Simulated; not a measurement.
# Zr2CF2 monolayer: phonon inputs changed, part 2 of 2

Wanted: the effect of changed and faulty phonon settings on Zr2CF2 monolayer.

DFT PBE, scalar-relativistic, plane waves, PAW; PAW set soft_1.

So far, highest frequency on the path or at a solved wavevector (cm⁻¹): step 3 (the dispersion) 631.

## Step 4: Test: the unrelaxed cell

The change under test: the unrelaxed cell. Away from rest the second derivatives are not those of a minimum. Against the base run the input also has a 2×2×1 q mesh and a cap on SCF iterations.

The program solves this slab on a cell height of its own, 33.2 Å, in place of the one typed.

input.yaml

```yaml
crystal:
  lattice:
    - [3.3, 0.0, 0.0]
    - [-1.65, 2.85788, 0.0]
    - [0.0, 0.0, 20.0]
  atoms:
    - { symbol: C, position: [0.0, 0.0, 0.5] }
    - { symbol: Zr, position: [0.333333, 0.666667, 0.56] }
    - { symbol: Zr, position: [0.666667, 0.333333, 0.44] }
    - { symbol: F, position: [0.666667, 0.333333, 0.6175] }
    - { symbol: F, position: [0.333333, 0.666667, 0.3825] }
  periodic: [true, true, false]
kpoints:
  mp_grid: { grid: [12, 12, 1] }
hamiltonian:
  xc: pbe
  pseudopotentials: { kind: paw, paw: { folder: soft_1 } }
scf:
  occupations: { method: methfessel_paxton, width: 0.2 }
  max_iter: 80
output:
  eigenvalues: true
phonons:
  method: dfpt
  qmesh: [2, 2, 1]
  temperatures: { t_max: 1000, t_step: 50 }
  qpath:
    path:
      - [0.0, 0.0, 0.0]
      - [0.5, 0.0, 0.0]
      - [0.33333333, 0.33333333, 0.0]
      - [0.0, 0.0, 0.0]
    npoints: 10
```

The run is started by

```console
> dft run input.yaml --threads 4 --pin off --max-ram 16384MiB --backend cpu --events-out ev --progress --plain --runs-dir out
```

Numbers of over 12 decimals in the logs are rounded to 6 here.

What it wrote:

```text
Warning: crystal.periodic: the lattice vector that does not repeat stood 0.000° off the slab's normal, 20.000 Å along it as the deck builds it. The run solves the slab on a vector along the normal, 33.200 Å long, with every atom where it was (on the deck's vector they left 15.30 Å outside them, and the widest stretch free of ions among them is 1.20 Å). A fractional position that the run reports is one of the run's ce [...]
Warning: the atoms were moved onto the symmetric positions of the space group found under crystal.symmetry.tolerance 1.0e-5 (fractional; no operation is sought that the atoms, as they stand in a round, miss by more than twice it, and no atom is moved by as much as it), and the run uses the moved positions. Before a round's move an operation carried an atom to 3.30e-6 Å from where it should land, the largest such dist [...]
Warning: crystal.symmetry: narrowed to the stabiliser of the run's FFT grids — unitary ops 12 → 6. A phonons.method: dfpt run fills in the rows of the dynamical matrix that it does not solve by its symmetry operations, which is exact only for operations that map its FFT grids onto themselves: filled in by any other, the frequencies could depend on the order in which like atoms are typed, or, by more than the grids' own error, on where the crystal sits among the grids' points. Excluded: 6 operations. The run can therefore solve more perturbations, solve them on more k-points, or both, and cost more. [rest of the remark cut]
crystal.periodic: the lattice vector that does not repeat stood 0.000° off the slab's normal, 20.000 Å along it as the deck builds it. The run solves the slab on a vector along the normal, 33.200 Å long, with every atom where it was (on the deck's vector they left 15.30 Å outside them, and the widest stretch free of ions among them is 1.20 Å). A fractional position that the run reports is one of the run's cell, which [...]
Engine: dft, aarch64-unknown-linux-gnu
Pseudopotentials: kind: paw
Pseudopotential: C, paw, valence charge 4, recommended cutoff 420 eV (normal), soft_1/C.paw
Pseudopotential: Zr, paw, valence charge 12, recommended cutoff 420 eV (normal), soft_1/Zr.paw
Pseudopotential: F, paw, valence charge 7, recommended cutoff 420 eV (normal), soft_1/F.paw
Functional definition: PBE
  parameter kappa = 0.804
  parameter beta = 0.066725
  exchange = pbe_x(kappa = kappa, mu = beta*pi^2/3)
  correlation = pbe_c(beta = beta)
Crystal: 5 atoms, lattice volume = 313.109 Å³
Basis set: ecut = 420 eV, 6243 PW (Γ), exchange–correlation on 48×48×450 points (8 copies of the dense FFT grid, shifted against one another)
Bands: 26, of which v1, the nominal top of the filled ones, is band 21 counted from 1 (20 counted from 0)
Symmetry: 12 space group operations
k-points: 19 of 144 (irreducible under 6 space group operations, time reversal used)
[...]
SCF iter   2: F=—  HF=-10258.122297 eV  |F-HF|=—  |Δ(HF+E_count)|=    1.16e1  S|Δr|=    0.00e0  Δρ=1.14e-1  dr2=1.36e2  ethr=3.10e-3  ⟨swp⟩=8.4  Hψ=5854  notcnv=0  recentre
automatic band count: the SCF goes on with 31 bands, as 26 were too few: the levels above may hold too much charge
SCF iter   3: F=—  HF=-10241.169336 eV  |F-HF|=—  |Δ(HF+E_count)|=    1.70e1  S|Δr|=    0.00e0  Δρ=1.29e-2  dr2=1.56e0  ethr=3.10e-3  ⟨swp⟩=7.6  Hψ=2770  notcnv=0  defer=47
SCF iter   4: F=—  HF=-10240.843877 eV  |F-HF|=—  |Δ(HF+E_count)|=   3.25e-1  S|Δr|=    0.00e0  Δρ=3.76e-3  dr2=2.26e-1  ethr=3.10e-3  ⟨swp⟩=5.2  Hψ=1386  notcnv=0  defer=53
SCF iter   5: F=—  HF=-10240.818432 eV  |F-HF|=—  |Δ(HF+E_count)|=   2.54e-2  S|Δr|=    0.00e0  Δρ=2.28e-3  dr2=1.08e-1  ethr=5.38e-4  ⟨swp⟩=3.1  Hψ=1033  notcnv=0  defer=53
SCF iter   6: F=—  HF=-10240.801816 eV  |F-HF|=—  |Δ(HF+E_count)|=   1.66e-2  S|Δr|=    0.00e0  Δρ=1.01e-3  dr2=7.58e-2  ethr=2.58e-4  ⟨swp⟩=2.0  Hψ=772  notcnv=0  defer=53
SCF iter   7: F=—  HF=-10240.786414 eV  |F-HF|=—  |Δ(HF+E_count)|=   1.54e-2  S|Δr|=    0.00e0  Δρ=7.70e-4  dr2=4.62e-2  ethr=1.80e-4  ⟨swp⟩=2.2  Hψ=653  notcnv=0  defer=53
SCF iter   8: F=—  HF=-10240.766114 eV  |F-HF|=—  |Δ(HF+E_count)|=   2.03e-2  S|Δr|=    0.00e0  Δρ=3.63e-4  dr2=6.55e-3  ethr=1.10e-4  ⟨swp⟩=3.3  Hψ=856  notcnv=0  defer=54
SCF iter   9: F=—  HF=-10240.764246 eV  |F-HF|=—  |Δ(HF+E_count)|=   1.87e-3  S|Δr|=    0.00e0  Δρ=2.16e-4  dr2=1.50e-4  ethr=1.56e-5  ⟨swp⟩=3.1  Hψ=1104  notcnv=0  defer=55
SCF iter  10: F=—  HF=-10240.764233 eV  |F-HF|=—  |Δ(HF+E_count)|=   1.35e-5  S|Δr|=    0.00e0  Δρ=6.64e-5  dr2=8.55e-6  ethr=3.57e-7  ⟨swp⟩=3.7  Hψ=1257  notcnv=0  defer=54
SCF iter  11: F=—  HF=-10240.764238 eV  |F-HF|=—  |Δ(HF+E_count)|=   5.60e-6  S|Δr|=    0.00e0  Δρ=1.25e-5  dr2=2.65e-7  ethr=2.04e-8  ⟨swp⟩=3.4  Hψ=1180  notcnv=0  defer=54
SCF iter  12: F=—  HF=-10240.764082 eV  |F-HF|=—  |Δ(HF+E_count)|=   1.56e-4  S|Δr|=    0.00e0  Δρ=2.51e-6  dr2=1.45e-8  ethr=6.32e-10  ⟨swp⟩=3.2  Hψ=1131  notcnv=0  defer=54
SCF iter  13: F=—  HF=-10240.764082 eV  |F-HF|=—  |Δ(HF+E_count)|=   4.97e-8  S|Δr|=    0.00e0  Δρ=8.98e-7  dr2=3.59e-9  ethr=3.45e-11  ⟨swp⟩=3.1  Hψ=1138  notcnv=0  defer=54
SCF iter  14: F=—  HF=-10240.764082 eV  |F-HF|=—  |Δ(HF+E_count)|=   5.13e-9  S|Δr|=    0.00e0  Δρ=3.22e-7  dr2=3.02e-10  ethr=8.56e-12  ⟨swp⟩=3.0  Hψ=1007  notcnv=0  defer=54
SCF iter  15: F=-10240.764082 eV  HF=-10240.764082 eV  |F-HF|=1.16e-10  |Δ(HF+E_count)|=  7.00e-10  S|Δr|=    0.00e0  Δρ=5.80e-8  dr2=9.76e-12  ethr=1.00e-12  ⟨swp⟩=33.3  Hψ=7745  notcnv=0
the search or the solves at the SCF's close seem to have found levels that the self-consistency loop had missed (the run counts 1). By its estimate they hold under 1e-12 electrons; where the run keeps them, the occupations were computed again with them
SCF 1 converged in 15 iterations: F = -10240.764082 eV  dr2 = 9.76e-12
[...]
phonons: the bands overlap, so this run is a metal and interpolates without the dipole-dipole term. If the crystal is really an insulator or semiconductor, its LO-TO splitting is missing
NSCF: frozen V_eff on 19 k-points
NSCF: frozen V_eff on 43 k-points
DFPT response loops at q = (0, 0, 0) (fractional): preconditioner auto → none (partly filled bands, converged f_vac=0.780); β = 0.50; Broyden in place of MSR1
NSCF: frozen V_eff on 86 k-points
DFPT response loops at q = (0, -0.5, 0) (fractional): mixed as the last ones told, above
```

The job ended after 4 min (4 threads of Arm Neoverse V2, shared host; peak memory 1.5 GiB).

The run was cut off at the time limit after its SCF cycle had converged; no result of it is taken.

The program's message: “Warning: crystal.periodic: the lattice vector that does not repeat stood 0.000° off the slab's normal, 20.000 Å along it as the deck builds it. The run solves the slab on a vector along the normal, 33 …”

The fault put into the input: phonons at the unrelaxed input cell.

## Step 5: Test: listed wavevectors

The change under test: listed wavevectors. Wavevectors can be solved one by one, with no interpolation.

input.yaml

```yaml
crystal:
  lattice:
    - [3.3044962338, 0.0, 0.0]
    - [-1.6522481169, 2.8617776852, 0.0]
    - [0.0, 0.0, 33.2]
  atoms:
    - { symbol: C, position: [0.0, 0.0, 0.3012048193] }
    - { symbol: Zr, position: [0.3333333333, 0.6666666667, 0.3382669392] }
    - { symbol: Zr, position: [0.6666666667, 0.3333333333, 0.2641426994] }
    - { symbol: F, position: [0.6666666667, 0.3333333333, 0.3783969159] }
    - { symbol: F, position: [0.3333333333, 0.6666666667, 0.2240127227] }
  periodic: [true, true, false]
kpoints:
  mp_grid: { grid: [12, 12, 1] }
hamiltonian:
  xc: pbe
  pseudopotentials: { kind: paw, paw: { folder: soft_1 } }
scf:
  occupations: { method: methfessel_paxton, width: 0.2 }
output:
  eigenvalues: true
phonons:
  method: dfpt
  qpoints: [[0.5, 0, 0], [0.5, 0.5, 0], [0.25, 0, 0]]
```

What it wrote:

```text
Warning: crystal.symmetry: narrowed to the stabiliser of the run's FFT grids — unitary ops 12 → 6. A phonons.method: dfpt run fills in the rows of the dynamical matrix that it does not solve by its symmetry operations, which is exact only for operations that map its FFT grids onto themselves: filled in by any other, the frequencies could depend on the order in which like atoms are typed, or, by more than the grids' own error, on where the crystal sits among the grids' points. Excluded: 6 operations. The run can therefore solve more perturbations, solve them on more k-points, or both, and cost more. [rest of the remark cut]
Engine: dft, aarch64-unknown-linux-gnu
Pseudopotentials: kind: paw
Pseudopotential: C, paw, valence charge 4, recommended cutoff 420 eV (normal), soft_1/C.paw
Pseudopotential: Zr, paw, valence charge 12, recommended cutoff 420 eV (normal), soft_1/Zr.paw
Pseudopotential: F, paw, valence charge 7, recommended cutoff 420 eV (normal), soft_1/F.paw
Functional definition: PBE
  parameter kappa = 0.804
  parameter beta = 0.066725
  exchange = pbe_x(kappa = kappa, mu = beta*pi^2/3)
  correlation = pbe_c(beta = beta)
Crystal: 5 atoms, lattice volume = 313.964 Å³
Basis set: ecut = 420 eV, 6243 PW (Γ), exchange–correlation on 48×48×450 points (8 copies of the dense FFT grid, shifted against one another)
Bands: 26, of which v1, the nominal top of the filled ones, is band 21 counted from 1 (20 counted from 0)
Symmetry: 12 space group operations
k-points: 19 of 144 (irreducible under 6 space group operations, time reversal used)
Non-local potential: C, projectors of the file, l = 0: 2, l = 1: 2, l = 2: 1
Non-local potential: Zr, projectors of the file, l = 0: 3, l = 1: 2, l = 2: 2, l = 3: 1
Non-local potential: F, projectors of the file, l = 0: 2, l = 1: 2, l = 2: 1
PAW form: soft (Blöchl's): semilocal exchange-correlation on the pseudo side does not see the compensation charge
PAW one-centre angular grid: C, 110 points (default); XC on 64 Gauss nodes
PAW one-centre angular grid: Zr, 590 points (default); XC on 64 Gauss nodes
PAW one-centre angular grid: F, 110 points (default); XC on 64 Gauss nodes
Initial density: superposition of atomic densities (neutral atoms: chi_scale 0, normalization atom)
Initial wavefunctions: pseudopotential atomic-orbital guess
Functional: x = pbe(κ = 0.804, μ = 0.219515), c = pbe(β = 0.066725)
SCF iter   1: F=—  HF=-10246.320901 eV  |F-HF|=—  |Δ(HF+E_count)|=         —  Δρ=5.85e-2  dr2=2.01e1  ethr=3.10e-3  ⟨swp⟩=10.0  Hψ=3548  notcnv=0
preconditioner: auto → LDOS  [metal: Δε(μ)=0.065 eV  Ē_g=9.297 eV  σ=0.200 eV  W_gap=0.27  n_scr=20 (ndim 8)  ℏωp=9.8 eV  f_vac=0.754  D(μ)=0.83/eV (n_scr^D=6)  β→1.0]
SCF iter   2: F=—  HF=-10253.217602 eV  |F-HF|=—  |Δ(HF+E_count)|=    6.90e0  S|Δr|=    0.00e0  Δρ=1.04e-1  dr2=5.11e1  ethr=3.10e-3  ⟨swp⟩=9.6  Hψ=5528  notcnv=0  recentre
automatic band count: the SCF goes on with 31 bands, as 26 were too few: they end inside the smearing window of the response
SCF iter   3: F=—  HF=-10241.246730 eV  |F-HF|=—  |Δ(HF+E_count)|=    1.20e1  S|Δr|=    0.00e0  Δρ=9.08e-3  dr2=5.12e-1  ethr=3.10e-3  ⟨swp⟩=6.1  Hψ=2162  notcnv=0  defer=50
SCF iter   4: F=—  HF=-10241.155425 eV  |F-HF|=—  |Δ(HF+E_count)|=   9.13e-2  S|Δr|=    0.00e0  Δρ=5.01e-3  dr2=7.81e-2  ethr=1.22e-3  ⟨swp⟩=4.2  Hψ=1602  notcnv=0  defer=54
SCF iter   5: F=—  HF=-10241.133600 eV  |F-HF|=—  |Δ(HF+E_count)|=   2.18e-2  S|Δr|=    0.00e0  Δρ=1.51e-3  dr2=6.22e-3  ethr=1.86e-4  ⟨swp⟩=3.1  Hψ=1305  notcnv=0  defer=51
SCF iter   6: F=—  HF=-10241.132413 eV  |F-HF|=—  |Δ(HF+E_count)|=   1.19e-3  S|Δr|=    0.00e0  Δρ=4.22e-4  dr2=2.85e-4  ethr=1.48e-5  ⟨swp⟩=3.8  Hψ=1120  notcnv=0  defer=51
SCF iter   7: F=—  HF=-10241.132674 eV  |F-HF|=—  |Δ(HF+E_count)|=   2.61e-4  S|Δr|=    0.00e0  Δρ=1.97e-4  dr2=1.21e-4  ethr=6.80e-7  ⟨swp⟩=4.0  Hψ=1382  notcnv=0  defer=51
SCF iter   8: F=—  HF=-10241.132676 eV  |F-HF|=—  |Δ(HF+E_count)|=   1.94e-6  S|Δr|=    0.00e0  Δρ=5.06e-5  dr2=9.48e-6  ethr=2.88e-7  ⟨swp⟩=2.7  Hψ=854  notcnv=0  defer=51
SCF iter   9: F=—  HF=-10241.132670 eV  |F-HF|=—  |Δ(HF+E_count)|=   6.40e-6  S|Δr|=    0.00e0  Δρ=9.14e-6  dr2=2.02e-7  ethr=2.26e-8  ⟨swp⟩=3.0  Hψ=1091  notcnv=0  defer=51
SCF iter  10: F=—  HF=-10241.132521 eV  |F-HF|=—  |Δ(HF+E_count)|=   1.49e-4  S|Δr|=    0.00e0  Δρ=2.49e-6  dr2=2.11e-8  ethr=4.82e-10  ⟨swp⟩=4.4  Hψ=1464  notcnv=0  defer=51
SCF iter  11: F=—  HF=-10241.132521 eV  |F-HF|=—  |Δ(HF+E_count)|=   7.12e-8  S|Δr|=    0.00e0  Δρ=7.68e-7  dr2=1.31e-9  ethr=5.03e-11  ⟨swp⟩=3.5  Hψ=1144  notcnv=0  defer=51
SCF iter  12: F=—  HF=-10241.132521 eV  |F-HF|=—  |Δ(HF+E_count)|=   2.06e-8  S|Δr|=    0.00e0  Δρ=2.92e-7  dr2=2.82e-10  ethr=3.12e-12  ⟨swp⟩=3.0  Hψ=1070  notcnv=0  defer=51
SCF iter  13: F=—  HF=-10241.132521 eV  |F-HF|=—  |Δ(HF+E_count)|=  5.13e-10  S|Δr|=    0.00e0  Δρ=9.37e-8  dr2=3.76e-11  ethr=1.00e-12  ⟨swp⟩=3.5  Hψ=1146  notcnv=0  defer=51
SCF iter  14: F=-10241.132521 eV  HF=-10241.132521 eV  |F-HF|=1.00e-10  |Δ(HF+E_count)|=  5.28e-11  S|Δr|=    0.00e0  Δρ=2.23e-8  dr2=9.08e-13  ethr=1.00e-12  ⟨swp⟩=40.4  Hψ=6577  notcnv=0
SCF 1 converged in 14 iterations: F = -10241.132521 eV  dr2 = 9.08e-13
[...]
NSCF: frozen V_eff on 19 k-points
WARN: eigensolver did not converge (k=6): 1 band(s) unlocked after 3 eigensolves, warm-restarted (20 sweeps on the last) at ethr=1.03e-12 eV (storage-precision floor; scheduled 1.00e-12 eV) (lowest unlocked band 30, counted from 0; max residual 4.81e-6 eV among the unlocked bands, 4.81e-6 eV over every band; other slots of this pass that fall short are told together in one closing line; warning suppressed until the next SCF loop or pass starts)
NSCF: frozen V_eff on 43 k-points
DFPT response loops at q = (0, 0, 0) (fractional): preconditioner auto → none (partly filled bands, converged f_vac=0.770); β = 0.50; Broyden in place of MSR1
NSCF: frozen V_eff on 148 k-points
DFPT response loops at q = (0.5, 0, 0) (fractional): mixed as the last ones told, above
NSCF: frozen V_eff on 148 k-points
DFPT response loops at q = (0.5, 0.5, 0) (fractional): mixed as the last ones told, above
```

Wall time 5.1 min (4 threads); peak memory 1.9 GiB.

The run was cut off at the time limit after its SCF cycle had converged; no result of it is taken.

The program's message: “Warning: r”

## Step 6: Outcome

```json
{
  "highest optical mode at the zone centre (no LO-TO term), base": "626 cm⁻¹",
  "lowest optical zone-centre mode, base": "162 cm⁻¹"
}
```

In words: With the unrelaxed cell the run was stopped at its time limit after 240 s, which says nothing on the setting. With listed wavevectors the run was stopped at its time limit after 304 s, which says nothing on the setting. With no gap, or one that is small against the smearing, the frequencies hang on the k mesh and the smearing, most of all near Kohn anomalies. In a sheet or slab the interpolated bending branch near Γ is rough, since the rotational sum rule isn't imposed. A phonon run warned that its eigensolver left some bands unconverged in a pass. The starting cell was built on a prototype and not taken from a measurement. These are harmonic frequencies at zero temperature: anharmonic shifts, linewidths and thermal expansion are left out.

[Logs are printed without paths, hosts, clocks, repeated set-up lines and the standing remarks that a program may print on its own settings, such as how far it seeks lower states.]

[Hosts, paths, dates, database ids (printed as entryN), source tags and the programs' standing remarks are cut or masked in the printed files.]
